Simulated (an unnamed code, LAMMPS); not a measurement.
# Site preference of a vacancy of Si in glassy CaAl2SiO6 (110 atoms), part 2 of 3

Aim: make a vacancy of Si at several sites of glassy CaAl2SiO6 (110 atoms), relax each, and compare their energies.

unnamed code; Kohn-Sham DFT, PBE, PAW (set soft_2), plane waves.

The cell: 22 Al, 11 Ca, 66 O and 11 Si. The quench rate of 10 K/ps is many orders above laboratory rates. The network of bonds at the start is that of the classical potential that made the cell. Only the Γ point is sampled, in a cell whose shortest periodic width is 11 Å.

So far. Step 2 (Single point at the start): The r.m.s. force at the start is 1.3 eV/Å. Step 3 (Relaxation): The relaxation converged after 10 steps, 8.37 eV below its start, with a largest force component of 0.048 eV/Å.

### Step 5. Vacancy of Si, site Si101

The site has 4 bonded neighbours (O4) at 1.63 Å on average, by cutoffs that count no bonds between two metal atoms or like ions. The change is made in the relaxed cell and the atoms are relaxed again, with spin allowed.

input.yaml reads:

```yaml
crystal:
  lattice:
    - [10.97159, 0.0, 0.0]
    - [0.0, 10.97159, 0.0]
    - [0.0, 0.0, 10.97159]
  atoms:
    [... atom lines 1 to 97 left out ...]
    - { symbol: O, position: [0.41791, 0.28945, 0.29408], spin: 0.6 }
    - { symbol: O, position: [0.20298, 0.01113, 0.8815] }
    - { symbol: Si, position: [0.38097, 0.71435, 0.04919] }
    - { symbol: Si, position: [0.00149, 0.11998, 0.518] }
    - { symbol: Si, position: [0.07622, 0.35643, 0.3819] }
    - { symbol: Si, position: [0.53476, 0.02458, 0.79512] }
    - { symbol: Si, position: [0.42834, 0.79673, 0.54529] }
    [... atom lines 105 to 109 left out ...]
magnetization:
  spin_polarized: true
kpoints:
  mp_grid: { grid: [1, 1, 1] }
hamiltonian:
  xc: pbe
scf:
  occupations: { method: fermi_dirac, width: 0.025 }
  lower_state_search: "off"
output:
  forces: true
  eigenvalues: true
relax:
  f_tol: 0.05
  max_steps: 90
```

The run is started by

```console
$ dft run input.yaml --threads 4 --pin off --max-ram 8192MiB --backend cpu --events-out ev --progress --plain --runs-dir out
```

Numbers of over 12 decimals in the logs are rounded to 6 here.

What it wrote:

```text
[...]
Crystal: 109 atoms, lattice volume = 1320.714 Å³
Basis set: ecut = 420 eV, 25725 PW (Γ), exchange–correlation on 150×150×150 points (8 copies of the dense FFT grid, shifted against one another)
Bands: 417, of which v1, the nominal top of the filled ones, is band 306 counted from 1 (305 counted from 0)
Symmetry: 1 space group operations
[...]
k-points: 1
[...]
Starting moments: Σ|m| = 2.4 μB on 4 of 109 sites
[...]
SCF iter   1: F=—  HF=-75829.990190 eV  |F-HF|=—  |Δ(HF+E_count)|=         —  Δρ=6.59e-2 (↑6.59e-2 ↓6.46e-2)  dr2=5.72e2  dr2_m=3.56e-1  M=1.909 μB ∫|m|=2.248 μB  β_m=0.30  ethr=3.10e-3  ⟨swp⟩=8.5  Hψ=4138  notcnv=0  defer=144
[...]
spin=Collinear: Kerker preconditioning applied to the charge; magnetization (m = ρ↑ − ρ↓) channel mixes plain (no charge-response kernel on spin).
SCF iter   2: F=—  HF=-75797.355385 eV  |F-HF|=—  |Δ(HF+E_count)|=    3.26e1  Δρ=4.70e-2 (↑3.84e-2 ↓4.70e-2)  dr2=1.55e2  dr2_m=1.10e0  M=1.931 μB ∫|m|=2.203 μB  β_m=0.30  ethr=3.10e-3  ⟨swp⟩=3.0  Hψ=1811  notcnv=0  defer=188
[...]
spin=Collinear: Resta preconditioning applied to the charge; magnetization (m = ρ↑ − ρ↓) channel mixes plain (no charge-response kernel on spin).
SCF iter   3: F=—  HF=-75774.720753 eV  |F-HF|=—  |Δ(HF+E_count)|=    2.26e1  Δρ=3.52e-2 (↑2.33e-2 ↓3.52e-2)  dr2=6.96e1  dr2_m=2.72e0  M=3.922 μB ∫|m|=4.062 μB  β_m=0.30  ethr=3.10e-3  ⟨swp⟩=3.5  Hψ=1470  notcnv=0  defer=202
[...]
SCF iter   7: F=—  HF=-75758.229293 eV  |F-HF|=—  |Δ(HF+E_count)|=   9.95e-1  Δρ=1.37e-2 (↑4.87e-3 ↓1.37e-2)  dr2=5.18e0  dr2_m=5.99e-1  M=4.000 μB ∫|m|=4.137 μB  β_m=0.30  ethr=1.48e-3  ⟨swp⟩=3.0  Hψ=989  notcnv=0  defer=207
[...]
spin-set hold released at iteration 7 (site moments contracting): the magnetisation degrees of freedom join the quasi-Newton model from the next iteration; the mixer history was flushed
SCF iter   8: F=—  HF=-75758.151916 eV  |F-HF|=—  |Δ(HF+E_count)|=   7.74e-2  Δρ=1.61e-2 (↑4.52e-3 ↓1.61e-2)  dr2=7.18e0  dr2_m=6.94e-1  M=4.000 μB ∫|m|=4.165 μB  β_m=0.25  ethr=8.46e-4  ⟨swp⟩=2.5  Hψ=1378  notcnv=0  defer=208
[...]
SCF iter  18: F=-75757.685415 eV  HF=-75757.685445 eV  |F-HF|=2.96e-5  |Δ(HF+E_count)|=   1.34e-5  Δρ=4.80e-5 (↑1.50e-5 ↓4.80e-5)  dr2=4.41e-5  dr2_m=6.23e-6  M=4.000 μB ∫|m|=4.213 μB  ethr=1.02e-8  ⟨swp⟩=15.0  Hψ=5981  notcnv=0
SCF 1 converged in 18 iterations: F = -75757.685415 eV  dr2 = 4.41e-5
[...]
relax step   1: F+E_penalty+E_count = -75757.68541541 eV  Δ(F+E_penalty+E_count) = +0.000e0 eV  max|allowed force component| = 9.869e-1 eV/Å  Δτ_max = 0.0000 Å  (18 SCF iters, dr2 threshold 6.25e-5 eV, accepted)
[... from here on, the SCF cycles and remarks between the steps are left out ...]
relax step   2: F+E_penalty+E_count = -75758.09945386 eV  Δ(F+E_penalty+E_count) = -4.140e-1 eV  max|allowed force component| = 7.582e-1 eV/Å  Δτ_max = 0.1956 Å  (10 SCF iters, dr2 threshold 6.09e-5 eV, accepted)
relax step   3: F+E_penalty+E_count = -75758.48793467 eV  Δ(F+E_penalty+E_count) = -3.885e-1 eV  max|allowed force component| = 9.586e-1 eV/Å  Δτ_max = 0.1952 Å  (10 SCF iters, dr2 threshold 3.59e-5 eV, accepted)
relax step   4: F+E_penalty+E_count = -75758.90555131 eV  Δ(F+E_penalty+E_count) = -4.176e-1 eV  max|allowed force component| = 1.020e0 eV/Å  Δτ_max = 0.1962 Å  (12 SCF iters, dr2 threshold 1.00e-4 eV, accepted)
relax step   5: F+E_penalty+E_count = -75759.05929637 eV  Δ(F+E_penalty+E_count) = -1.537e-1 eV  max|allowed force component| = 1.709e0 eV/Å  Δτ_max = 0.1949 Å  (9 SCF iters, dr2 threshold 1.00e-4 eV, accepted)
relax step   6: F+E_penalty+E_count = -75759.22422955 eV  Δ(F+E_penalty+E_count) = -1.649e-1 eV  max|allowed force component| = 3.663e-1 eV/Å  Δτ_max = 0.0917 Å  (7 SCF iters, dr2 threshold 1.00e-4 eV, accepted)
relax step   7: F+E_penalty+E_count = -75759.17374779 eV  Δ(F+E_penalty+E_count) = +5.048e-2 eV  max|allowed force component| = 5.932e-1 eV/Å  Δτ_max = 0.2000 Å  (10 SCF iters, dr2 threshold 8.39e-6 eV, rejected (line search))
relax step   8: F+E_penalty+E_count = -75759.32900105 eV  Δ(F+E_penalty+E_count) = -1.048e-1 eV  max|allowed force component| = 1.588e-1 eV/Å  Δτ_max = 0.0994 Å  (14 SCF iters, accepted)
relax step   9: F+E_penalty+E_count = -75759.34930157 eV  Δ(F+E_penalty+E_count) = -2.030e-2 eV  max|allowed force component| = 1.856e-1 eV/Å  Δτ_max = 0.0762 Å  (11 SCF iters, accepted)
relax step  10: F+E_penalty+E_count = -75759.37855904 eV  Δ(F+E_penalty+E_count) = -2.926e-2 eV  max|allowed force component| = 2.335e-1 eV/Å  Δτ_max = 0.1500 Å  (10 SCF iters, dr2 threshold 6.47e-6 eV, accepted)
relax step  11: F+E_penalty+E_count = -75759.39764600 eV  Δ(F+E_penalty+E_count) = -1.909e-2 eV  max|allowed force component| = 1.712e-1 eV/Å  Δτ_max = 0.0308 Å  (7 SCF iters, dr2 threshold 5.45e-5 eV, accepted)
relax step  12: F+E_penalty+E_count = -75759.34992383 eV  Δ(F+E_penalty+E_count) = +4.772e-2 eV  max|allowed force component| = 4.670e-1 eV/Å  Δτ_max = 0.2000 Å  (9 SCF iters, dr2 threshold 1.58e-5 eV, rejected (line search))
relax step  13: F+E_penalty+E_count = -75759.41175568 eV  Δ(F+E_penalty+E_count) = -1.411e-2 eV  max|allowed force component| = 9.536e-2 eV/Å  Δτ_max = 0.0838 Å  (13 SCF iters, accepted)
relax step  14: F+E_penalty+E_count = -75759.41497780 eV  Δ(F+E_penalty+E_count) = -3.222e-3 eV  max|allowed force component| = 1.630e-1 eV/Å  Δτ_max = 0.1000 Å  (9 SCF iters, dr2 threshold 2.82e-6 eV, accepted)
relax step  15: F+E_penalty+E_count = -75759.42048521 eV  Δ(F+E_penalty+E_count) = -5.507e-3 eV  max|allowed force component| = 4.278e-2 eV/Å  Δτ_max = 0.0096 Å  (7 SCF iters, dr2 threshold 8.24e-6 eV, accepted)
relax step  16: F+E_penalty+E_count = -75759.42048614 eV  Δ(F+E_penalty+E_count) = -9.244e-7 eV  max|allowed force component| = 4.253e-2 eV/Å  Δτ_max = 0.0000 Å  (5 SCF iters, accepted)
SCF converged after 5 iterations
Magnetization: 4.0000 μB (308.0000 up, 304.0000 down)
Absolute magnetization: 4.2461 μB (∫|ρ↑−ρ↓|, with the PAW one-centre terms)
[...]
Per-site moments (μB) at R_I (Å): [(3.4179815075853494e-6, 0.710031), (4.132340216127059e-6, 0.700313), (-4.593782870293422e-5, 0.720531), (-0.000250296, 0.725907), (-1.0501571243499824e-5, 0.714635), [...]
Free energy (F): -75759.420486 eV
[...]
Internal energy: -75759.420432 eV  (E = F + TS)
E sigma→0 (E₀):  -75759.420459 eV
Entropy (-TS):   -0.000054 eV (-0.000 meV/atom)
Fermi energy:    5.323498 eV
[...]
--- Forces (eV/Å), atoms counted from 1 ---
  atom   1  Al     0.01009062    -0.01054580     0.02562037
  atom   2  Al    -0.00425562    -0.01043993     0.02622396
  atom   3  Al    -0.00208269    -0.00710780    -0.01073294
  atom   4  Al     0.02069139    -0.00139772    -0.00452535
  atom   5  Al     0.02395112    -0.02003378    -0.00307793
  atom   6  Al     0.01626674    -0.02228442    -0.00277612
  atom   7  Al     0.01959053    -0.00041765    -0.01925688
  atom   8  Al     0.01158045    -0.01241726     0.00453298
  atom   9  Al    -0.00599990     0.00281029    -0.00934141
  atom  10  Al    -0.00373898    -0.01104152     0.02017297
  atom  11  Al    -0.01761569    -0.00117289    -0.02315637
  atom  12  Al     0.01198678    -0.01298110     0.01471900
  atom  13  Al    -0.01210824     0.00633866     0.01049887
  atom  14  Al    -0.00524062    -0.00032807    -0.01086004
[...]
atom 108  Si     0.03936371    -0.02732313     0.02000788
  atom 109  Si    -0.00102509    -0.01293039    -0.00324197
  max |Σ_I F_I| component: 1.97e-4 eV/Å
--- Band table (eV) ---
[...]
--- Relaxed structure (16 steps of the walk, 14 accepted, 0 SCFs on fresh bases) ---
  F+E_penalty+E_count = -75759.42048614 eV   max|allowed force component| = 4.253e-2 eV/Å
  atoms:
    - { symbol: Al, position: [0.851344, 0.349058, 0.721420] }
    - { symbol: Al, position: [0.246728, 0.972443, 0.149566] }
    - { symbol: Al, position: [0.108129, 0.623126, 0.465198] }
    - { symbol: Al, position: [0.275152, 0.013638, 0.452740] }
[...]
- { symbol: Si, position: [0.124712, 0.686266, 0.735041] }
```

Wall time 12 min (4 threads of Arm Neoverse V1, shared host); peak memory 3 GiB; 46 min of CPU time.

The relaxation converged after 16 steps, 1.74 eV below its start, with a largest force component of 0.043 eV/Å.

The surroundings of the place of the removed atom, after relaxation: 10 atoms, nearest first, with positions taken from that point. Atoms keep their numbers of the cell before the removal, where the removed atom was number 101.

```tsv
atom	x	y	z	distance (Å)	bonds	moment (μB)
O74	-1.50	-0.27	-0.03	1.52	2	0.54
O98	0.19	-1.50	-0.44	1.57	1	0.75
O77	-0.28	0.99	-1.46	1.79	3	0.79
O50	0.47	1.28	1.19	1.81	2	0.49
Al11	0.06	2.34	-0.23	2.35	5	0.00
Al12	0.24	-2.06	-2.13	2.97	4	0.00
O82	0.25	-0.76	2.95	3.05	4	0.03
O78	2.55	0.11	-1.82	3.13	2	0.00
Si103	-3.08	-0.69	0.17	3.16	4	0.00
Al22	0.73	1.00	2.92	3.17	5	0.00
```

The column of bonds counts only the pairs O-Al within 2.23 Å, O-Ca within 3.22 Å, O-Si within 1.95 Å; other neighbours, such as metal atoms beside each other in a compound, aren't counted, and periodic images can show an atom twice.

The largest move is 0.62 Å, by O50.

### Step 6. Vacancy of Si, site Si100

The site has 5 bonded neighbours (O5) at 1.75 Å on average. 

Input and log are left out; they have the form of those shown for this kind of step.

Run time: 10 min. Hardware: 4 threads of Arm Neoverse V1, shared host; peak memory 3 GiB; 40 min of CPU time.

The relaxation converged after 12 steps, 1.97 eV below its start, with a largest force component of 0.049 eV/Å.

### Step 7. Vacancy of Si, site Si102

The site has 4 bonded neighbours (O4) at 1.64 Å on average. 

Input and log are left out; they have the form of those shown for this kind of step.

Run time: 14 min. Hardware: 4 threads of Arm Neoverse V1, shared host; peak memory 3 GiB.

The relaxation converged after 18 steps, 1.55 eV below its start, with a largest force component of 0.049 eV/Å.

The surroundings of the place of the removed atom, after relaxation: 15 atoms, nearest first, with positions taken from that point. Atoms keep their numbers of the cell before the removal, where the removed atom was number 102.

```tsv
atom	x	y	z	distance (Å)	bonds	moment (μB)
O58	-1.26	0.37	-0.51	1.41	2	0.90
O54	1.39	-1.20	-0.49	1.90	3	0.49
O36	0.07	2.02	-0.13	2.03	2	0.34
O49	-0.29	0.46	2.12	2.18	4	0.44
Ca32	1.57	-1.67	1.74	2.88	7	0.00
Ca30	1.79	1.75	1.54	2.94	7	0.00
Al16	-2.06	0.07	-2.11	2.96	4	0.00
O93	2.94	-0.11	0.86	3.06	4	0.31
O95	-2.41	1.93	0.65	3.15	3	0.26
Si103	0.67	2.72	-1.47	3.16	4	0.00
O43	-2.17	-2.30	0.29	3.17	3	0.02
Al1	-1.30	2.09	2.03	3.19	5	0.00
Ca24	-3.12	-0.23	0.95	3.27	8	0.00
O72	-1.05	-0.92	-3.08	3.39	3	0.02
Ca28	0.58	-2.60	-2.17	3.43	7	0.01
```

The column of bonds counts only the pairs O-Al within 2.38 Å, O-Ca within 3.02 Å, O-Si within 2.16 Å; other neighbours, such as metal atoms beside each other in a compound, aren't counted, and periodic images can show an atom twice.

The largest move is 0.80 Å, by O49.

### Step 8. Vacancy of Si, site Si105

The site has 4 bonded neighbours (O4) at 1.65 Å on average. 

Input and log are left out; they have the form of those shown for this kind of step.

The job ended after 10 min (4 threads of Arm Neoverse V1, shared host; peak memory 3 GiB).

The relaxation converged after 13 steps, 1.42 eV below its start, with a largest force component of 0.042 eV/Å.

The surroundings of the place of the removed atom, after relaxation: 10 atoms, nearest first, with positions taken from that point. Atoms keep their numbers of the cell before the removal, where the removed atom was number 105.

```tsv
atom	x	y	z	distance (Å)	bonds	moment (μB)
O69	0.06	-0.55	-1.01	1.15	1	0.91
O61	-1.65	0.75	-0.21	1.82	2	0.89
O62	-0.18	-1.66	0.95	1.92	2	0.39
O71	1.60	1.62	0.19	2.28	2	0.61
Al11	-0.79	-1.36	-2.39	2.86	4	0.00
O75	-0.02	1.44	2.48	2.86	2	0.01
Al9	2.61	1.11	-1.15	3.06	4	0.00
Al21	0.45	-1.56	2.60	3.07	4	0.00
Al4	-1.71	2.40	-1.05	3.13	5	0.00
O60	-0.06	3.11	-1.20	3.34	3	0.07
```

The column of bonds counts only the pairs O-Al within 2.23 Å, O-Ca within 3.02 Å, O-Si within 2.16 Å; other neighbours, such as metal atoms beside each other in a compound, aren't counted, and periodic images can show an atom twice.

The largest move is 0.73 Å, by O71.

[end of part 2 of 3]

[Logs are printed without paths, hosts, clocks, repeated set-up lines and the standing remarks that a program may print on its own settings, such as how far it seeks lower states.]

[Hosts, paths, dates, database ids (printed as entryN), source tags and the programs' standing remarks are cut or masked in the printed files.]
